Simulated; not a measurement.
# C3N (honeycomb, ordered): converging the G0W0 gap

Aim: see how the G0W0 gap of C3N (honeycomb, ordered) on PBE moves with empty bands and screening cutoff, and what each rung costs.

Main program and level: unnamed code; G0W0 on PBE, plane waves, PAW; PAW set soft_1.

**1. The starting structure**

The cell holds 8 atoms: 2 N and 6 C. Cell: a = 4.859 Å, b = 4.859 Å, c = 23.200 Å, α = 90.0°, β = 90.0°, γ = 120.0°. Vacuum lies along c.

The structure was relaxed with PBE. The runs that relaxed it are not among those shown. The Coulomb interaction is cut off across the vacuum.

**2. 53 empty bands, screening to 13.5 eV**

G0W0 replaces the xc potential by the self-energy, built once from these orbitals. Only a window of levels is corrected, while the sums run over the empty bands that the input names. This step takes PAW set soft_1 files.

Contents of input.yaml:

```yaml
crystal:
  lattice:
    - [4.8594418736, 0.0, 0.0]
    - [-2.4297209368, 4.2084001108, 0.0]
    - [0.0, 0.0, 23.2]
  atoms:
    - { symbol: "N", position: [0.3333333333, 0.6666666667, 0.5] }
    - { symbol: "N", position: [0.6666666667, 0.3333333333, 0.5] }
    - { symbol: C, position: [0.1666506101, 0.3333012201, 0.5] }
    - { symbol: C, position: [0.3333012201, 0.1666506101, 0.5] }
    - { symbol: C, position: [0.1666506101, 0.8333493899, 0.5] }
    - { symbol: C, position: [0.8333493899, 0.1666506101, 0.5] }
    - { symbol: C, position: [0.6666987799, 0.8333493899, 0.5] }
    - { symbol: C, position: [0.8333493899, 0.6666987799, 0.5] }
  periodic: [true, true, false]
kpoints:
  mp_grid: { grid: [3, 3, 1] }
hamiltonian:
  xc: pbe
  pseudopotentials: { kind: paw, paw: { folder: soft_1 } }
scf:
  occupations: { method: fixed }
gw:
  n_empty_bands: 53
  ecut_chi: 13.5
  qp_bands: [v2, c2]
  qp_kpoints: band_edges
  screening: { model: contour_deformation }
```

The run is started by

```console
> dft run input.yaml --threads 4 --pin off --max-ram 17510MiB --backend cpu --events-out ev --progress --plain --runs-dir out
```

Numbers of over 12 decimals in the logs are rounded to 6 here.

Log:

```text
Engine: dft, aarch64-unknown-linux-gnu
Pseudopotentials: kind: paw
Pseudopotential: N, paw, valence charge 5, recommended cutoff 420 eV (normal), soft_1/N.paw
Pseudopotential: C, paw, valence charge 4, recommended cutoff 420 eV (normal), soft_1/C.paw
Functional definition: PBE
  parameter kappa = 0.804
  parameter beta = 0.066725
  exchange = pbe_x(kappa = kappa, mu = beta*pi^2/3)
  correlation = pbe_c(beta = beta)
Crystal: 8 atoms, lattice volume = 474.451 Å³
Basis set: ecut = 420 eV, 9251 PW (Γ)
Bands: 25, of which v1, the nominal top of the filled ones, is band 17 counted from 1 (16 counted from 0)
Symmetry: 24 space group operations
Space group: P6/mmm (ITA 191), of the structure as read, at distance tolerance 7.8e-5 Å
k-points: 3 of 9
Non-local potential: N, projectors of the file, l = 0: 2, l = 1: 2, l = 2: 1
Non-local potential: C, projectors of the file, l = 0: 2, l = 1: 2, l = 2: 1
PAW form: soft (Blöchl's): semilocal exchange-correlation on the pseudo side does not see the compensation charge
PAW one-centre angular grid: N, 110 points (default); XC on 64 Gauss nodes
PAW one-centre angular grid: C, 110 points (default); XC on 64 Gauss nodes
Initial density: superposition of atomic densities (neutral atoms: chi_scale 0, normalization atom)
Initial wavefunctions: pseudopotential atomic-orbital guess
Functional: x = pbe(κ = 0.804, μ = 0.219515), c = pbe(β = 0.066725)
SCF iter   1: F=—  HF=-2275.371966 eV  |F-HF|=—  |Δ(HF+E_count)|=         —  Δρ=4.82e-2  dr2=9.01e0  ethr=3.10e-3  ⟨swp⟩=6.3  Hψ=434  notcnv=0  defer=18
preconditioner: auto → Resta (q_TF=auto, 1.758 Å⁻¹)  ε∞=1.4  [insulator: Δε(μ)=0.983 eV  Ē_g=15.958 eV  n_scr=54 (ndim 8)  ℏωp=9.6 eV  f_vac=0.802  ε∞_Penn≈1.4  vacuum switching on, ρ_ref=1.8e-2 e/Å³]
SCF iter   2: F=—  HF=-2271.976740 eV  |F-HF|=—  |Δ(HF+E_count)|=    3.40e0  Δρ=1.84e-2  dr2=1.05e0  ethr=3.10e-3  ⟨swp⟩=4.0  Hψ=199  notcnv=0  defer=16
SCF iter   3: F=—  HF=-2271.686884 eV  |F-HF|=—  |Δ(HF+E_count)|=   2.90e-1  Δρ=4.20e-3  dr2=6.00e-2  ethr=3.09e-3  ⟨swp⟩=3.7  Hψ=175  notcnv=0  defer=16
SCF iter   4: F=—  HF=-2271.679123 eV  |F-HF|=—  |Δ(HF+E_count)|=   7.76e-3  Δρ=2.17e-3  dr2=1.61e-2  ethr=1.77e-4  ⟨swp⟩=3.0  Hψ=161  notcnv=0  defer=18
SCF iter   5: F=—  HF=-2271.676720 eV  |F-HF|=—  |Δ(HF+E_count)|=   2.40e-3  Δρ=7.92e-4  dr2=1.81e-3  ethr=4.74e-5  ⟨swp⟩=2.7  Hψ=126  notcnv=0  defer=18
SCF iter   6: F=—  HF=-2271.676537 eV  |F-HF|=—  |Δ(HF+E_count)|=   1.83e-4  Δρ=1.72e-4  dr2=9.34e-5  ethr=5.32e-6  ⟨swp⟩=2.3  Hψ=128  notcnv=0  defer=18
SCF iter   7: F=—  HF=-2271.676540 eV  |F-HF|=—  |Δ(HF+E_count)|=   2.43e-6  Δρ=1.83e-5  dr2=6.85e-7  ethr=2.75e-7  ⟨swp⟩=3.7  Hψ=177  notcnv=0  defer=17
SCF iter   8: F=-2271.676540 eV  HF=-2271.676540 eV  |F-HF|=3.84e-9  |Δ(HF+E_count)|=   3.86e-7  Δρ=4.08e-6  dr2=3.00e-8  ethr=2.94e-10  ⟨swp⟩=24.3  Hψ=767  notcnv=0
SCF 1 converged in 8 iterations: F = -2271.676540 eV  dr2 = 3.00e-8
  greatest PAW one-centre occupation: 0.778 electrons in one spin orbital (limit 2), on the N atom at site 1 (counted from 0), in its partial waves of l = 0
NSCF: frozen V_eff on 3 k-points
G₀W₀ screening: q 1/3
[... further progress lines ...]
NSCF: frozen V_eff on 1 k-points
SCF converged after 8 iterations
Free energy (F): -2271.676540 eV
Harris-Foulkes:  -2271.676540 eV  (|F-HF|=3.84e-9)
Internal energy: -2271.676540 eV  (E = F + TS)
E sigma→0 (E₀):  -2271.676540 eV
Fermi energy:    -3.374698 eV
--- Per-component energies (eV) ---
  E_band       = -489.604127
  E_kinetic    = 797.167467
  E_local      = -27846.557924  (includes V_loc(G=0)·N_el)
  E_nonlocal   = 207.941296
  E_hartree    = 13467.889928
  E_xc         = -398.459577
  E_vxc        = -494.839894  (∫ρ·V_xc dr)
  E_paw        = -858.087807  (= ΣΔE_a)
  E_vpaw       = -89.100876  (= ΣTr[D̂ρ^β])
  E_aug_tail   = 0.001957  (compensation charges beyond the density's cutoff)
  E_ewald      = 12358.428120
  E_smearing   = -0.000000  (= −TS)
  E_closure    = -0.000000  (closes the sum)
  Σ components = -2271.676540   (vs F -2271.676540, Δ=0.00e0)
--- Band table (eV) ---
  k-point 0: bands = [... 13 lower, -8.8034, -6.9424, -6.9424, -4.5434, -2.7646, -2.7646, -1.2990 (-1.2990°), -0.2761 (-0.2800°), ... 4 higher]
  k-point 1: bands = [... 13 lower, -9.9796, -8.2731, -7.2432, -3.3747, -1.9047, -0.2444 (-0.2445°), -0.1449 (-0.1449°), 0.6804 (0.6671°), ... 4 higher]
  k-point 2: bands = [... 13 lower, -10.8720, -9.9970, -5.1925, -5.1925, 0.8006, 0.8006, 1.6354 (1.6352°), 1.6372 (1.6370°), ... 4 higher]
  ° read free of the cell's end (the report's vacuum.weakly_bound_levels)
--- G₀W₀: contour deformation, 7 samples at zero and on the imaginary axis and 1 off it, 9 q-points, 53 empty bands' worth ---
  eigenvalues of the whole cell's RPA ε∞ on this k-mesh (on a slab, of 1 + 4πα/V) = 1.0832, 8.0816, 8.0816; static W/v taken at q = 0 is 0.397193
  gw.qp_kpoints: band_edges: 3 of 3 stored k-points solved, in 1 pass; an edge of the gap read off the rows below is read off those points alone
  `?` marks the rows in doubt; gw_qp.tsv's column doubts and the gw_qp event give each row's grounds
    ik  band        ε_KS         Σx   Σc(E_QP)       V_xc       Z   E_QP_lin       E_QP  E_QP is
     0    16     -6.9424   -17.4146     3.1971   -14.6218  0.6954    -6.5261    -6.5381  root
     0    17     -4.5434   -19.3797     3.2205   -16.3363  0.6121    -4.3642    -4.3663  root
     0    18     -2.7646    -9.6554    -3.0554   -13.9133  0.6868    -1.4109    -1.5621  root ?
     0    19     -2.7646    -9.6554    -3.0554   -13.9133  0.6868    -1.4109    -1.5621  root ?
     1    16     -7.2432   -17.3268     3.2739   -14.3506  0.6450    -6.9539    -6.9455  root
     1    17     -3.3747   -18.2154     2.2741   -16.5030  0.6684    -2.8329    -2.8131  root
     1    18     -1.9047   -10.1033    -3.3427   -14.8075  0.6710    -0.3676    -0.5432  root ?
     1    19     -0.2444    -1.8086    -2.4728    -4.4826  0.7403    -0.0407    -0.0432  root
     2    16     -5.1925   -17.7312     2.6096   -15.5991  0.6547    -4.7294    -4.7150  root
     2    17     -5.1925   -17.7312     2.6096   -15.5991  0.6547    -4.7294    -4.7150  root
     2    18      0.8006   -10.9980    -4.0019   -16.4022  0.6188     2.3715     2.2029  root ?
     2    19      0.8006   -10.9980    -4.0019   -16.4022  0.6188     2.3715     2.2029  root ?
```

The job ended after 5.1 s (4 threads of Arm Neoverse V1, shared host; peak memory 0.59 GiB; 18 s of CPU time).

The column dr2 measures how far the density is from self-consistency, as an energy; F and HF (Harris–Foulkes) agree once it is small.

Numbers from this step:

```
bands summed                                 : 70
plane waves in the screening matrix          : 67
q-points in the mesh                         : 9
G0W0 gap on the mesh                         : 1.251 eV
k of the valence top                         : 0, 0.3333, 0
k of the conduction bottom                   : 0, 0, 0
starting gap on the mesh                     : 0.6101 eV
Z at the valence top                         : 0.6684
Z at the conduction bottom                   : 0.6868
least direct G0W0 gap on the computed points : 2.270 eV
```

The gap on the mesh goes from 0.61 eV to 1.25 eV, a correction of +0.64 eV. The program marks an edge row as in doubt. Between the two edge states, bare exchange in place of the xc potential would open the gap by 5.97 eV, and correlation takes back 5.33 eV.

**3. 151 empty bands, screening to 27 eV**

Another rung: the empty bands reach about as high as the screening cutoff, so the two stay in balance.

input.yaml: that of step 2 with these lines changed.

```diff
@@ -23,4 +23,4 @@
 gw:
-  n_empty_bands: 53
-  ecut_chi: 13.5
+  n_empty_bands: 151
+  ecut_chi: 27.0
   qp_bands: [v2, c2]
```

Log:

```text
[...]
Crystal: 8 atoms, lattice volume = 474.451 Å³
Basis set: ecut = 420 eV, 9251 PW (Γ)
Bands: 25, of which v1, the nominal top of the filled ones, is band 17 counted from 1 (16 counted from 0)
[... 1 set-up line as in the run before ...]
[...]
k-points: 3 of 9
[...]
SCF iter   1: F=—  HF=-2275.371966 eV  |F-HF|=—  |Δ(HF+E_count)|=         —  Δρ=4.82e-2  dr2=9.01e0  ethr=3.10e-3  ⟨swp⟩=6.3  Hψ=434  notcnv=0  defer=18
[...]
SCF iter   8: F=-2271.676540 eV  HF=-2271.676540 eV  |F-HF|=3.84e-9  |Δ(HF+E_count)|=   3.86e-7  Δρ=4.08e-6  dr2=3.00e-8  ethr=2.94e-10  ⟨swp⟩=24.3  Hψ=767  notcnv=0
SCF 1 converged in 8 iterations: F = -2271.676540 eV  dr2 = 3.00e-8
[...]
NSCF: frozen V_eff on 3 k-points
G₀W₀ screening: q 1/3
[... further progress lines ...]
[...]
SCF converged after 8 iterations
Free energy (F): -2271.676540 eV
[...]
Internal energy: -2271.676540 eV  (E = F + TS)
E sigma→0 (E₀):  -2271.676540 eV
Fermi energy:    -3.374698 eV
[...]
--- Band table (eV) ---
  k-point 0: bands = [... 13 lower, -8.8034, -6.9424, -6.9424, -4.5434, -2.7646, -2.7646, -1.2990 (-1.2990°), -0.2761 (-0.2800°), ... 4 higher]
  k-point 1: bands = [... 13 lower, -9.9796, -8.2731, -7.2432, -3.3747, -1.9047, -0.2444 (-0.2445°), -0.1449 (-0.1449°), 0.6804 (0.6671°), ... 4 higher]
  k-point 2: bands = [... 13 lower, -10.8720, -9.9970, -5.1925, -5.1925, 0.8006, 0.8006, 1.6354 (1.6352°), 1.6372 (1.6370°), ... 4 higher]
  ° read free of the cell's end (the report's vacuum.weakly_bound_levels)
[...]
bands read: the sum over 168 bands ends inside a degenerate multiplet in 1 slot, whose members it reads at an even weight; the widest, k=2: bands 168 to 169 (counted from 1) at 1/2 each
[...]
0    16     -6.9424   -17.4146     3.1458   -14.6218  0.6786    -6.5743    -6.5894  root
     0    17     -4.5434   -19.3797     3.2424   -16.3363  0.6138    -4.3433    -4.3445  root
     0    18     -2.7646    -9.6554    -3.1958   -13.9133  0.6761    -1.5998    -1.7024  root ?
     0    19     -2.7646    -9.6554    -3.1958   -13.9133  0.6761    -1.5998    -1.7024  root ?
     1    16     -7.2432   -17.3268     3.2322   -14.3506  0.6364    -6.9929    -6.9872  root
     1    17     -3.3747   -18.2154     2.2237   -16.5030  0.6593    -2.8796    -2.8635  root
     1    18     -1.9047   -10.1033    -3.5026   -14.8075  0.6651    -0.5692    -0.7031  root ?
     1    19     -0.2444    -1.8086    -2.5566    -4.4826  0.7431    -0.1261    -0.1269  root
     2    16     -5.1925   -17.7312     2.5741   -15.5991  0.6470    -4.7629    -4.7505  root
     2    17     -5.1925   -17.7312     2.5741   -15.5991  0.6470    -4.7629    -4.7505  root
     2    18      0.8006   -10.9980    -4.1613   -16.4022  0.6226     2.2072     2.0435  root ?
     2    19      0.8006   -10.9980    -4.1613   -16.4022  0.6226     2.2072     2.0435  root ?
```

Wall time 10 s (4 threads); peak memory 0.91 GiB; 37 s of CPU time.

Numbers from this step:

| Quantity | Value |
| --- | --- |
| bands summed | 168 |
| plane waves in the screening matrix | 151 |
| q-points in the mesh | 9 |
| G0W0 gap on the mesh | 1.161 eV |
| k of the valence top | 0, 0.3333, 0 |
| k of the conduction bottom | 0, 0, 0 |
| starting gap on the mesh | 0.6101 eV |
| Z at the valence top | 0.6593 |
| Z at the conduction bottom | 0.6761 |
| least direct G0W0 gap on the computed points | 2.160 eV |

Against the run with 3×3×1 mesh, 53 empty bands, screening to 13.5 eV, PAW set soft_1 files, the gap moves by −0.09 eV.

**4. 325 empty bands, screening to 45 eV**

input.yaml: that of step 3 with these lines changed.

```diff
@@ -22,5 +22,6 @@
   occupations: { method: fixed }
+  convergence: { dr2_threshold: 1.0e-10 }
 gw:
-  n_empty_bands: 151
-  ecut_chi: 27.0
+  n_empty_bands: 325
+  ecut_chi: 45.0
   qp_bands: [v2, c2]
```

Log:

```text
[...]
Crystal: 8 atoms, lattice volume = 474.451 Å³
Basis set: ecut = 420 eV, 9251 PW (Γ)
Bands: 25, of which v1, the nominal top of the filled ones, is band 17 counted from 1 (16 counted from 0)
[... 1 set-up line as in the run before ...]
[...]
k-points: 3 of 9
[...]
1    19     -0.2443    -1.8086    -2.6081    -4.4827  0.7437    -0.1782    -0.1784  root
     2    16     -5.1926   -17.7312     2.4115   -15.5991  0.6398    -4.9183    -4.9131  root
     2    17     -5.1926   -17.7312     2.4115   -15.5991  0.6398    -4.9183    -4.9131  root
     2    18      0.8006   -10.9980    -4.3300   -16.4022  0.6194     1.9946     1.8748  root ?
     2    19      0.8006   -10.9980    -4.3300   -16.4022  0.6194     1.9946     1.8748  root ?
[key lines of the parts left out:]
SCF converged after 10 iterations
Free energy (F): -2271.676540 eV
Fermi energy:    -3.374743 eV
```

Run time: 29 s. Hardware: 4 threads; peak memory 1.7 GiB.

This step gave:

| Item | Value |
| --- | --- |
| bands summed | 342 |
| plane waves in the screening matrix | 343 |
| G0W0 gap on the mesh | 1.104 eV |
| k of the valence top | 0, 0.3333, 0 |
| k of the conduction bottom | 0, 0, 0 |
| starting gap on the mesh | 0.6102 eV |
| least direct G0W0 gap on the computed points | 2.095 eV |

Against the run with 3×3×1 mesh, 151 empty bands, screening to 27 eV, PAW set soft_1 files, the gap moves by −0.06 eV.

**5. 597 empty bands, screening to 67.5 eV**

input.yaml: that of step 4 with these lines changed.

```diff
@@ -22,6 +22,5 @@
   occupations: { method: fixed }
-  convergence: { dr2_threshold: 1.0e-10 }
 gw:
-  n_empty_bands: 325
-  ecut_chi: 45.0
+  n_empty_bands: 597
+  ecut_chi: 67.5
   qp_bands: [v2, c2]
```

Log:

```text
[...]
Crystal: 8 atoms, lattice volume = 474.451 Å³
Basis set: ecut = 420 eV, 9251 PW (Γ)
Bands: 25, of which v1, the nominal top of the filled ones, is band 17 counted from 1 (16 counted from 0)
[... 1 set-up line as in the run before ...]
[...]
k-points: 3 of 9
[...]
1    18     -1.9047   -10.1033    -3.9150   -14.8075  0.6517    -1.0655    -1.1155  root
     1    19     -0.2444    -1.8086    -2.6300    -4.4826  0.7456    -0.2002    -0.2004  root
     2    16     -5.1925   -17.7312     2.2019   -15.5991  0.6356    -5.1228    -5.1227  root
     2    17     -5.1925   -17.7312     2.2019   -15.5991  0.6356    -5.1228    -5.1227  root
     2    18      0.8006   -10.9980    -4.5157   -16.4022  0.6158     1.7651     1.6891  root
     2    19      0.8006   -10.9980    -4.5157   -16.4022  0.6158     1.7651     1.6891  root
[key lines of the parts left out:]
SCF converged after 8 iterations
Free energy (F): -2271.676540 eV
Fermi energy:    -3.374698 eV
```

Run time: 79 s. Hardware: 4 threads; peak memory 3.1 GiB.

This step gave:

* bands summed: 614
* plane waves in the screening matrix: 613
* G0W0 gap on the mesh: 1.116 eV
* k of the valence top: 0, 0.3333, 0
* k of the conduction bottom: 0, 0, 0
* starting gap on the mesh: 0.6101 eV
* least direct G0W0 gap on the computed points: 2.084 eV

Against the run with 3×3×1 mesh, 325 empty bands, screening to 45 eV, PAW set soft_1 files, the gap moves by +0.012 eV.

**6. Changing the k mesh: 6×6×1 mesh, 151 empty bands, screening to 27 eV, PAW set soft_1 files**

A second mesh at equal bands and cutoff isolates the sampling error. Bands and cutoff differ from the step before, so it is read against an earlier run that matches them.

input.yaml: that of step 5 with these lines changed.

```diff
@@ -16,3 +16,3 @@
 kpoints:
-  mp_grid: { grid: [3, 3, 1] }
+  mp_grid: { grid: [6, 6, 1] }
 hamiltonian:
@@ -23,4 +23,4 @@
 gw:
-  n_empty_bands: 597
-  ecut_chi: 67.5
+  n_empty_bands: 151
+  ecut_chi: 27.0
   qp_bands: [v2, c2]
```

Log:

```text
[...]
Crystal: 8 atoms, lattice volume = 474.451 Å³
Basis set: ecut = 420 eV, 9251 PW (Γ)
Bands: 25, of which v1, the nominal top of the filled ones, is band 17 counted from 1 (16 counted from 0)
[... 1 set-up line as in the run before ...]
[...]
k-points: 7 of 36
[...]
5    19      0.4719    -1.5326    -2.4306    -4.1615  0.7539     0.6725     0.6701  root
     6    16     -5.2061   -17.7573     2.5099   -15.5954  0.6326    -4.8647    -4.8582  root
     6    17     -5.2061   -17.7573     2.5099   -15.5954  0.6326    -4.8647    -4.8582  root
     6    18      0.7833   -10.8875    -4.2230   -16.3808  0.6473     2.3178     2.0535  root ?
     6    19      0.7833   -10.8875    -4.2230   -16.3808  0.6473     2.3178     2.0535  root ?
[key lines of the parts left out:]
SCF converged after 8 iterations
Free energy (F): -2271.836657 eV
Fermi energy:    -3.160108 eV
```

The job ended after 39 s (4 threads; peak memory 1.2 GiB).

Numbers from this step:

* bands summed: 168
* plane waves in the screening matrix: 151
* G0W0 gap on the mesh: 1.100 eV
* k of the valence top: 0, -0.5, 0
* k of the conduction bottom: 0, 0, 0
* starting gap on the mesh: 0.4004 eV
* least direct G0W0 gap on the computed points: 2.345 eV

Against the run with 3×3×1 mesh, 151 empty bands, screening to 27 eV, PAW set soft_1 files, the gap moves by −0.06 eV, while the start moved by −0.21 eV. A band edge is found at another k point on this mesh.

**7. Side by side**

Times are wall times on 4 threads of Arm Neoverse V1, shared host, good to a factor of about two.

| mesh | files | frequency | bands summed | cutoff (eV) | start (eV) | G0W0 (eV) | time | host memory (GiB) |
| --- | --- | --- | --- | --- | --- | --- | --- | --- |
| 3×3×1 | PAW set soft_1 | contour deformation | 70 | 13.5 | 0.610 | 1.251 | 5.1 s | 0.59 |
| 3×3×1 | PAW set soft_1 | contour deformation | 168 | 27 | 0.610 | 1.161 | 10 s | 0.91 |
| 3×3×1 | PAW set soft_1 | contour deformation | 342 | 45 | 0.610 | 1.104 | 29 s | 1.7 |
| 3×3×1 | PAW set soft_1 | contour deformation | 614 | 67.5 | 0.610 | 1.116 | 79 s | 3.1 |
| 6×6×1 | PAW set soft_1 | contour deformation | 168 | 27 | 0.400 | 1.100 | 39 s | 1.2 |

How the two edges are built up, in eV (the quasiparticle level is the starting level plus Σx plus Σc less Vxc):

| run | edge | start | Σx | Σc | Vxc | Z | QP |
| --- | --- | --- | --- | --- | --- | --- | --- |
| 70 bands | valence top | -3.37 | -18.22 | 2.27 | -16.50 | 0.67 | -2.81 |
| 70 bands | conduction bottom | -2.76 | -9.66 | -3.06 | -13.91 | 0.69 | -1.56 |
| 168 bands | valence top | -3.37 | -18.22 | 2.22 | -16.50 | 0.66 | -2.86 |
| 168 bands | conduction bottom | -2.76 | -9.66 | -3.20 | -13.91 | 0.68 | -1.70 |
| 342 bands | valence top | -3.37 | -18.22 | 2.09 | -16.50 | 0.65 | -3.00 |
| 342 bands | conduction bottom | -2.76 | -9.66 | -3.39 | -13.91 | 0.67 | -1.89 |
| 614 bands | valence top | -3.37 | -18.22 | 1.89 | -16.50 | 0.64 | -3.20 |
| 614 bands | conduction bottom | -2.76 | -9.66 | -3.58 | -13.91 | 0.66 | -2.08 |

**8. Results**

| Item | Value |
| --- | --- |
| 70 bands, 13.5 eV | 1.251 eV |
| 168 bands, 27 eV | 1.161 eV |
| 342 bands, 45 eV | 1.104 eV |
| 614 bands, 67.5 eV | 1.116 eV |
| mesh and start | 3×3×1, PBE |

**Reading.** From 70 to 614 bands the gap moves by −0.13 eV while the time grows 15-fold. Σc changes by −0.39 eV at the valence top and −0.52 eV at the conduction bottom, so the levels themselves move more than the gap between them. The gap turns back along the series, so no limit is drawn from it. On the 6×6×1 mesh in place of 3×3×1 the gap differs by −0.06 eV, of which −0.21 eV is already in the start. The 3×3×1 mesh misses a band edge: over a band path and its finer mesh (run apart) the PBE gap is 0.40 eV, so the G0W0 gap over the zone may lie about 0.21 eV below its value on the mesh. The mesh in the plane is coarse for a sheet; gap and any exciton binding can still move on denser ones.

[Paths, hosts, dates, memory and timing lines, banners, echoed tables and standing remarks are left out of the program output.]

[Logs are printed without paths, hosts, clocks, repeated set-up lines and the standing remarks that a program may print on its own settings, such as how far it seeks lower states.]

[Runs of the session that timed out or met a known fault of the program may be left out.]

[Cells called generated may have been cut or substituted from an entry of the Crystallography Open Database or the Materials Project.]

[Hosts, paths, dates, database ids (printed as entryN), source tags and the programs' standing remarks are cut or masked in the printed files.]
